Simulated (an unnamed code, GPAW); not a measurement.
# Screening of a field by 1T-PdSTe monolayer

How does 1T-PdSTe monolayer screen a perpendicular field?

Main program and level: GPAW 26.7.0 and the unnamed code; unnamed-code plane waves; layer without images along its normal, relaxation of atoms and in-plane cell, in the first sound run; inputs show where later runs differ.

Most raw output is cut from this account.

### Step 1. Set-up

The cell holds 3 atoms: 1 Te, 1 Pd and 1 S. Its edges and angles: a = 3.790 Å, b = 3.790 Å, c = 20.391 Å, α = 90.0°, β = 90.0°, γ = 120.0°. Vacuum lies along c.

Coordinates:

```cif
data_structure
_symmetry_space_group_name_H-M 'P 1'
_symmetry_Int_Tables_number 1
_cell_length_a 3.7900
_cell_length_b 3.7900
_cell_length_c 20.3910
_cell_angle_alpha 90.000
_cell_angle_beta 90.000
_cell_angle_gamma 120.000
_cell_volume 253.66
loop_
_atom_site_label
_atom_site_type_symbol
_atom_site_fract_x
_atom_site_fract_y
_atom_site_fract_z
_atom_site_occupancy
Te1 Te 0.66667 0.33333 0.44137 1
Pd2 Pd 0.00000 0.00000 0.51477 1
S3 S 0.33333 0.66667 0.55863 1
```

### Step 2. Relaxing the atoms

The atoms are relaxed first, since the surface dipole, and with it the work function, follows the positions of the outer layers.

Contents of input.yaml:

```yaml
crystal:
  lattice:
    - [3.79, 0.0, 0.0]
    - [-1.895, 3.2822362803, 0.0]
    - [0.0, 0.0, 20.3910125278]
  atoms:
    - { symbol: Te, position: [0.6666666667, 0.3333333333, 0.441370922] }
    - { symbol: Pd, position: [0.0, 0.0, 0.5147652831] }
    - { symbol: S, position: [0.3333333333, 0.6666666667, 0.558629078] }
  periodic: [true, true, false]
kpoints:
  mp_grid: { grid: [9, 9, 1] }
hamiltonian:
  xc: pbe
scf:
  occupations: { method: fermi_dirac, width: 0.05 }
relax:
  f_tol: 0.01
  max_steps: 90
  cell: {}
```

On the command line:

```bash
dft run input.yaml --threads 4 --pin off --max-ram 8192MiB --backend cpu --events-out ev --progress --plain --runs-dir out
```

It took 11 s on 4 threads of Intel Xeon Platinum 8488C (Sapphire Rapids), shared host; peak memory 0.72 GiB.

Relaxation path:

```tsv
step	energy less that of the first step (eV)	largest force component (eV/Å)	volume (Å³)
1	0.0000	1.9832	355.55
2	-0.2678	0.4402	353.64
3	-0.2815	0.1806	354.80
4	-0.2835	0.0182	356.35
5	-0.2836	0.0085	357.09
6*	-0.2837	0.0085	357.09
```

Relaxation steps marked * repeat the geometry before them on a plane-wave basis chosen anew for their cell, so energy and pressure can jump there.

The run keeps the 6 symmetry operations that it works with, so distortions that break them were not tested.

```tsv
cell as run	before	after	change
a (Å)	3.790	3.798	+0.2 %
b (Å)	3.790	3.798	+0.2 %
```

The atoms that moved most (Å, along periodic axes as changes of fractional coordinates times the final cell, across vacuum about the mean position):

```tsv
atom	dx	dy	dz	length
S3	0.000	0.000	0.169	0.169
Pd2	0.000	0.000	-0.107	0.107
Te1	0.000	0.000	-0.061	0.061
```

Final coordinates:

```cif
data_structure
_symmetry_space_group_name_H-M 'P 1'
_symmetry_Int_Tables_number 1
_cell_length_a 3.7982
_cell_length_b 3.7982
_cell_length_c 28.5820
_cell_angle_alpha 90.000
_cell_angle_beta 90.000
_cell_angle_gamma 120.000
_cell_volume 357.09
loop_
_atom_site_label
_atom_site_type_symbol
_atom_site_fract_x
_atom_site_fract_y
_atom_site_fract_z
_atom_site_occupancy
Te1 Te 0.66667 0.33333 0.31274 1
Pd2 Pd 0.00000 0.00000 0.36349 1
S3 S 0.33333 0.66667 0.40443 1
```

Numbers from this step:

```
free energy         : -14855.3087 eV
smearing term TS    : 7.01e-4 eV
gap by band count   : 0.4308 eV
symmetry operations : 6
```

The relaxation lowered the energy of the cell by 0.284 eV.

### Step 3. The slab's potential

With the geometry fixed, the planar mean of the potential gives the vacuum level on each side.

This step: GPAW, PAW setups; slab in vacuum (GPAW 26.7.0).

The cell differs from the one that the last finished run ended in (c 28.582 → 20.621 Å).

Contents of run.py:

```python
import json
import numpy as np
from ase import Atoms
from gpaw import GPAW, PW

slab = Atoms(
    ['Te', 'Pd', 'S'],
    positions=[
        [1.89908, 1.09644, 9.00000],
        [-0.00000, -0.00000, 10.45066],
        [0.00000, 2.19287, 11.62085]],
    cell=[[3.79817, 0.0, 0.0], [-1.89908, 3.28931, 0.0], [0.0, 0.0, 20.6208]],
    pbc=[True, True, False])

slab.calc = GPAW(mode=PW(400), xc='PBE', kpts={'size': (9, 9, 1), 'gamma': True},
                 occupations={'name': 'fermi-dirac', 'width': 0.05}, nbands='140%',
                 convergence={'density': 1e-05}, maxiter=200,
                 poissonsolver={'dipolelayer': 'xy'},
                 symmetry={'tolerance': 1e-3}, txt='slab.txt')
result = {}
energy = slab.get_potential_energy()
fermi = slab.calc.get_fermi_level()
v = slab.calc.get_electrostatic_potential().mean((0, 1)) - fermi
n = slab.calc.get_pseudo_density().mean((0, 1))
L = slab.cell[2, 2]
z = np.arange(len(v)) * L / len(v)
low, high = slab.positions[:, 2].min(), slab.positions[:, 2].max()
below, above = np.interp([low - 6.8, high + 6.8], z, v)
slopes = [np.interp(x, z, np.gradient(v, z)) for x in (low - 6.8, high + 6.8)]
eps = np.array([[slab.calc.get_eigenvalues(k, s) for k in range(len(slab.calc.get_ibz_k_points()))]
                for s in range(slab.calc.get_number_of_spins())]) - fermi
top, bottom = eps[eps < 0].max(), eps[eps > 0].min()
dipole = slab.get_dipole_moment()[2]
print(f'energy {energy:.4f} eV, Fermi level {fermi:.4f} eV, dipole {dipole:.5f} e A')
print(f'potential 6.8 A off the faces, from the Fermi level: lower {below:.4f} eV, upper {above:.4f} eV')
print(f'slope of the potential there: lower {slopes[0]:.5f}, upper {slopes[1]:.5f} eV/A')
print(f'nearest levels on the mesh: {top:.4f} and {bottom:.4f} eV')
print('magnetic moment', round(slab.get_magnetic_moment(), 3))
result.update(energy=energy, fermi=fermi, dipole=dipole, below=below, above=above, slopes=slopes, edges=[top, bottom],
              z=z.tolist(), v=v.tolist(), n=n.tolist(), positions=slab.positions.tolist(),
              forces=slab.get_forces(apply_constraint=False).tolist(), moments=slab.get_magnetic_moments().tolist())
json.dump(result, open('result.json', 'w'))
```

On the command line:

```bash
OMP_NUM_THREADS=1 OPENBLAS_NUM_THREADS=1 python run.py
```

Numbers from this step:

* dipole along the normal: -0.1018 e·Å
* levels nearest the Fermi level on the mesh: -0.2283, 0.2020 eV from the Fermi level
* upper work function: 5.938 eV
* lower work function: 4.468 eV
* upper ionisation energy: 6.166 eV

The electrostatic potential energy of an electron (without an applied field's), less the Fermi level, planar mean by z:

```tsv
z (Å)	electrostatic potential energy of an electron (without an applied field's), less the Fermi level, planar mean (eV)
0.0	5.20
0.5	4.47
1.0	4.47
1.5	4.47
2.0	4.47
2.5	4.47
3.0	4.47
3.5	4.47
4.0	4.47
4.5	4.47
5.0	4.47
5.5	4.46
6.0	4.45
6.5	4.40
7.0	4.22
7.5	3.51
8.0	0.838
8.5	-7.79
9.0	-17.9
9.5	-9.65
10.0	-7.69
10.5	-11.8
11.0	-6.88
11.5	-11.7
12.0	-4.14
12.5	3.52
13.0	5.42
13.5	5.82
14.0	5.91
14.5	5.93
15.0	5.94
15.5	5.94
16.0	5.94
16.5	5.94
17.0	5.94
17.5	5.94
18.0	5.94
18.5	5.94
19.0	5.94
19.5	5.94
20.0	5.94
20.5	5.46
```

The pseudo valence density, planar mean by z:

z (Å), pseudo valence density, planar mean (e/Å³) and a bar:
```
      5.0       0.00 
      5.5       0.00 
      6.0       0.00 
      6.5       0.00 
      7.0       0.01 
      7.5       0.04 #
      8.0       0.13 ###
      8.5       0.25 #####
      9.0       0.11 ##
      9.5       0.37 ########
     10.0       0.70 ##############
     10.5       1.48 ##############################
     11.0       0.60 ############
     11.5       0.36 #######
     12.0       0.29 ######
     12.5       0.12 ##
     13.0       0.03 #
     13.5       0.01 
     14.0       0.00 
     14.5       0.00 
     15.0       0.00
```

Force by atom:

```tsv
atom	x (eV/Å)	y (eV/Å)	z (eV/Å)	size
Te1	0.0000	0.0000	0.0662	0.0662
Pd2	0.0000	0.0000	-0.0956	0.0956
S3	0.0000	0.0000	0.0291	0.0291
```

The layer is gapped, so the Fermi level lies somewhere inside the gap, set by smearing and numerics, and these work functions are no property of the material; the band edges below the vacuum level are. The potential is flat to 5.4e-5 eV/Å where it is read, so the vacuum is wide enough. The geometry is the other program's minimum; here the largest force on a free atom is 0.096 eV/Å.

### Step 4. In a field

A uniform field along the normal polarises the slab; the atoms stay fixed, so this is the electronic response alone.

run.py, as its differences from that of step 3:

```diff
@@ -4,2 +4,3 @@
 from gpaw import GPAW, PW
+from gpaw.external import ConstantElectricField
 
@@ -18,2 +19,3 @@
                  poissonsolver={'dipolelayer': 'xy'},
+                 external=ConstantElectricField(-0.2, [0, 0, 1]),
                  symmetry={'tolerance': 1e-3}, txt='slab.txt')
```

Numbers from this step:

```yaml
dipole_along_the_normal: -0.1707 e·Å
levels_nearest_the_fermi_level_on_the_mesh: -0.2298, 0.2059 eV from the Fermi level
potential_below_the_slab_the_applied_field_s_own_ramp_left_out: 3.928 eV from the Fermi level
potential_above_the_slab_the_applied_field_s_own_ramp_left_out: 6.400 eV from the Fermi level
```

Electrostatic potential energy of an electron (without an applied field's), less the Fermi level, planar mean against z:

z (Å), electrostatic potential energy of an electron (without an applied field's), less the Fermi level, planar mean (eV) and a bar from the least value:
```
        0        5.2 ############################
        1        3.9 ###########################
        2        3.9 ###########################
        3        3.9 ###########################
        4        3.9 ###########################
        5        3.9 ###########################
        6        3.9 ###########################
        7        3.7 ###########################
        8        0.4 #######################
        9      -18.2 
       10       -7.8 #############
       11       -6.7 ##############
       12       -3.8 ##################
       13        5.9 #############################
       14        6.4 ##############################
       15        6.4 ##############################
       16        6.4 ##############################
       17        6.4 ##############################
       18        6.4 ##############################
       19        6.4 ##############################
       20        6.4 ##############################
```

Force by atom:

```tsv
atom	x (eV/Å)	y (eV/Å)	z (eV/Å)	size
Te1	0.0000	0.0000	0.0606	0.0606
Pd2	0.0000	0.0000	-0.0938	0.0938
S3	0.0000	0.0000	0.0328	0.0328
```

The dipole is now -0.171 e Å, against -0.10 in the run without a field.

### Step 5. Field on

run.py, as its differences from that of step 4:

```diff
@@ -19,3 +19,3 @@
                  poissonsolver={'dipolelayer': 'xy'},
-                 external=ConstantElectricField(-0.2, [0, 0, 1]),
+                 external=ConstantElectricField(-0.1, [0, 0, 1]),
                  symmetry={'tolerance': 1e-3}, txt='slab.txt')
```

This step gave:

* dipole along the normal: -0.1361 e·Å
* levels nearest the Fermi level on the mesh: -0.2290, 0.2040 eV from the Fermi level
* potential below the slab, the applied field's own ramp left out: 4.197 eV from the Fermi level
* potential above the slab, the applied field's own ramp left out: 6.168 eV from the Fermi level

The electrostatic potential energy of an electron (without an applied field's), less the Fermi level, planar mean by z:

```tsv
z (Å)	electrostatic potential energy of an electron (without an applied field's), less the Fermi level, planar mean (eV)
0	5.18
1	4.20
2	4.20
3	4.20
4	4.20
5	4.20
6	4.18
7	3.96
8	0.621
9	-18.0
10	-7.72
11	-6.81
12	-3.98
13	5.64
14	6.14
15	6.17
16	6.17
17	6.17
18	6.17
19	6.17
20	6.17
```

Force by atom:

```tsv
atom	x (eV/Å)	y (eV/Å)	z (eV/Å)	size
Te1	0.0000	0.0000	0.0638	0.0638
Pd2	-0.0001	0.0000	-0.0948	0.0948
S3	0.0000	0.0000	0.0306	0.0306
```

The dipole is now -0.136 e Å, against -0.10 in the run without a field.

### Step 6. In a field

run.py, as its differences from that of step 5:

```diff
@@ -19,3 +19,3 @@
                  poissonsolver={'dipolelayer': 'xy'},
-                 external=ConstantElectricField(-0.1, [0, 0, 1]),
+                 external=ConstantElectricField(-0.05, [0, 0, 1]),
                  symmetry={'tolerance': 1e-3}, txt='slab.txt')
```

### Step 7. In a field

run.py, as its differences from that of step 6:

```diff
@@ -19,3 +19,3 @@
                  poissonsolver={'dipolelayer': 'xy'},
-                 external=ConstantElectricField(-0.05, [0, 0, 1]),
+                 external=ConstantElectricField(0.05, [0, 0, 1]),
                  symmetry={'tolerance': 1e-3}, txt='slab.txt')
```

The electrostatic potential energy of an electron (without an applied field's), less the Fermi level, planar mean by z:

z (Å), electrostatic potential energy of an electron (without an applied field's), less the Fermi level, planar mean (eV) and a bar from the least value:
```
      0.0        5.2 #############################
      0.5        4.6 ############################
      1.0        4.6 ############################
      1.5        4.6 ############################
      2.0        4.6 ############################
      2.5        4.6 ############################
      3.0        4.6 ############################
      3.5        4.6 ############################
      4.0        4.6 ############################
      4.5        4.6 ############################
      5.0        4.6 ############################
      5.5        4.6 ############################
      6.0        4.6 ############################
      6.5        4.5 ############################
      7.0        4.3 ############################
      7.5        3.6 ###########################
      8.0        0.9 ########################
      8.5       -7.7 #############
      9.0      -17.8 
      9.5       -9.6 ##########
     10.0       -7.7 #############
     10.5      -11.8 ########
     11.0       -6.9 ##############
     11.5      -11.8 ########
     12.0       -4.2 #################
     12.5        3.4 ###########################
     13.0        5.3 #############################
     13.5        5.7 ##############################
     14.0        5.8 ##############################
     14.5        5.8 ##############################
     15.0        5.8 ##############################
     15.5        5.8 ##############################
     16.0        5.8 ##############################
     16.5        5.8 ##############################
     17.0        5.8 ##############################
     17.5        5.8 ##############################
     18.0        5.8 ##############################
     18.5        5.8 ##############################
     19.0        5.8 ##############################
     19.5        5.8 ##############################
     20.0        5.8 ##############################
     20.5        5.4 ##############################
```

### Step 8. Field on

run.py, as its differences from that of step 7:

```diff
@@ -19,3 +19,3 @@
                  poissonsolver={'dipolelayer': 'xy'},
-                 external=ConstantElectricField(0.05, [0, 0, 1]),
+                 external=ConstantElectricField(0.1, [0, 0, 1]),
                  symmetry={'tolerance': 1e-3}, txt='slab.txt')
```

Table of electrostatic potential energy of an electron (without an applied field's), less the Fermi level, planar mean by z:

```tsv
z (Å)	electrostatic potential energy of an electron (without an applied field's), less the Fermi level, planar mean (eV)
0.0	5.22
0.5	4.74
1.0	4.74
1.5	4.74
2.0	4.74
2.5	4.74
3.0	4.74
3.5	4.74
4.0	4.74
4.5	4.74
5.0	4.74
5.5	4.73
6.0	4.72
6.5	4.67
7.0	4.48
7.5	3.76
8.0	1.05
8.5	-7.61
9.0	-17.8
9.5	-9.56
10.0	-7.66
10.5	-11.8
11.0	-6.95
11.5	-11.8
12.0	-4.30
12.5	3.32
13.0	5.21
13.5	5.60
14.0	5.68
14.5	5.70
15.0	5.71
15.5	5.71
16.0	5.71
16.5	5.71
17.0	5.71
17.5	5.71
18.0	5.71
18.5	5.71
19.0	5.71
19.5	5.71
20.0	5.71
20.5	5.40
```

The dipole is now -0.0668 e Å, against -0.10 in the run without a field.

### Step 9. Field on

run.py, as its differences from that of step 8:

```diff
@@ -19,3 +19,3 @@
                  poissonsolver={'dipolelayer': 'xy'},
-                 external=ConstantElectricField(0.1, [0, 0, 1]),
+                 external=ConstantElectricField(0.2, [0, 0, 1]),
                  symmetry={'tolerance': 1e-3}, txt='slab.txt')
```

The dipole is now -0.0321 e Å, against -0.10 in the run without a field.

### Step 10. Field on

run.py, as its differences from that of step 9:

```diff
@@ -19,3 +19,3 @@
                  poissonsolver={'dipolelayer': 'xy'},
-                 external=ConstantElectricField(0.2, [0, 0, 1]),
+                 external=ConstantElectricField(0.3, [0, 0, 1]),
                  symmetry={'tolerance': 1e-3}, txt='slab.txt')
```

The dipole is now 0.00281 e Å, against -0.10 in the run without a field.

### Step 11. The series

The members are put on one axis.

This step: induced dipole against applied field (GPAW 26.7.0).

Table of dipole along the normal by field:

```tsv
field (V/Å)	dipole along the normal (e·Å)
-0.200	-0.171
-0.100	-0.136
-0.050	-0.119
0.000	-0.102
0.050	-0.0842
0.100	-0.0668
0.200	-0.0321
0.300	0.00281
```

### Step 12. A changed run

One more run, with changed settings.

This step: GPAW, PAW setups; slab in vacuum (GPAW 26.7.0).

run.py, as its differences from that of step 10:

```diff
@@ -17,5 +17,5 @@
                  occupations={'name': 'fermi-dirac', 'width': 0.05}, nbands='140%',
-                 convergence={'density': 1e-05}, maxiter=200,
+                 convergence={'density': 1e-05}, maxiter=50,
                  poissonsolver={'dipolelayer': 'xy'},
-                 external=ConstantElectricField(0.3, [0, 0, 1]),
+                 external=ConstantElectricField(1.5, [0, 0, 1]),
                  symmetry={'tolerance': 1e-3}, txt='slab.txt')
```

The run finished. A setting was moved off its sound value on purpose, so it serves as a test and not as the result.

The fault put into the input: a field far too strong (field = 1.5).

Side by side:

```tsv
quantity	this run	sound run	difference
dipole along the normal (e·Å)	0.76676	-0.10177	0.869
```

The dipole along the normal changes sign: 0.767 e·Å against -0.102 e·Å.

### Step 13. Summary of results

```
work function, upper and lower face (Fermi level placed in the gap by the smearing) : 5.938 and 4.468 eV
ionisation energy from the upper face (highest filled level on the mesh)            : 6.17 eV
electron affinity from the upper face (lowest empty Kohn-Sham level on the mesh)    : 5.74 eV
dipole along the normal                                                             : -0.102 e Å
induced dipole per field                                                            : 0.347 e Å per V/Å
out-of-plane polarisability per area, α/(ε0 A)                                      : 5.02 Å
```

The field induces 0.347 e Å per V/Å, a polarisable thickness α/(ε0 A) of 5.02 Å beside 2.62 Å between the outermost nuclei. A perfect conductor would give the distance between its two image planes; a dielectric of thickness t gives t(1 - 1/ε). The two faces differ by 1.5 eV, the step that the slab's dipole makes (e p/(ε0 A) gives 1.5 eV), so the dipole layer is needed. The levels nearest the Fermi level on the mesh lie 0.430 eV apart, so the slab is gapped there: the smearing puts the Fermi level inside the gap, and from either face the ionisation energy is the work function plus 0.23 eV. Both are Kohn-Sham levels on the mesh, and semilocal gaps are too small, so the affinity tends to come out too large and the ionisation energy too small. The induced dipole is linear in the field over this range. With elements this heavy, spin-orbit coupling can move band edges by tenths of an eV. The layer's cell and atoms come from the relaxation; spin-orbit coupling and temperature are left out.

[Logs are printed without paths, hosts, clocks, repeated set-up lines and the standing remarks that a program may print on its own settings, such as how far it seeks lower states.]

[Hosts, paths, dates, database ids (printed as entryN), source tags and the programs' standing remarks are cut or masked in the printed files.]
